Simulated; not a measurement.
```
A hypothetical structure for TlNi2P2
1.0
    -2.00422    2.00422    4.59383
     2.00422   -2.00422    4.59383
     2.00422    2.00422   -4.59383
Tl Ni P
1 2 2
Direct
  0.00000 0.00000 0.00000
  0.25000 0.75000 0.50000
  0.75000 0.25000 0.50000
  0.63130 0.63130 0.00000
  0.36870 0.36870 0.00000
# method: DFT, PBEsol, plane-wave PAW, files of the set soft_1, scalar-relativistic, ferromagnetic start, cell and ions relaxed at zero pressure; PAW set soft_1
# program: unnamed code
# settings: cutoff 420 eV, 10×10×10 k-mesh, Fermi-Dirac occupations, smearing width 0.05 eV, collinear spin, PAW set soft 1, starting moments 0 1 1 0 0 μB
# cost: 1 run, 2 min in all on 4 threads of Arm Neoverse N1, shared host (the runs of this entry)
# notes: The program’s warnings: seeded moment not kept. Spin-orbit coupling is left out, which can matter for elements this heavy.
# space group, relaxed: I4/mmm
# conventional cell: a = 4.008, b = 4.008, c = 9.188 Å; α = 90.0°, β = 90.0°, γ = 90.0°
# volume per atom: 14.76 Å³ (guess 15.02)
# total moment: 0.00 μB in the cell of 5 atoms
```

[Logs are printed without paths, hosts, clocks, repeated set-up lines and the standing remarks that a program may print on its own settings, such as how far it seeks lower states.]

[Hosts, paths, dates, database ids (printed as entryN), source tags and the programs' standing remarks are cut or masked in the printed files.]
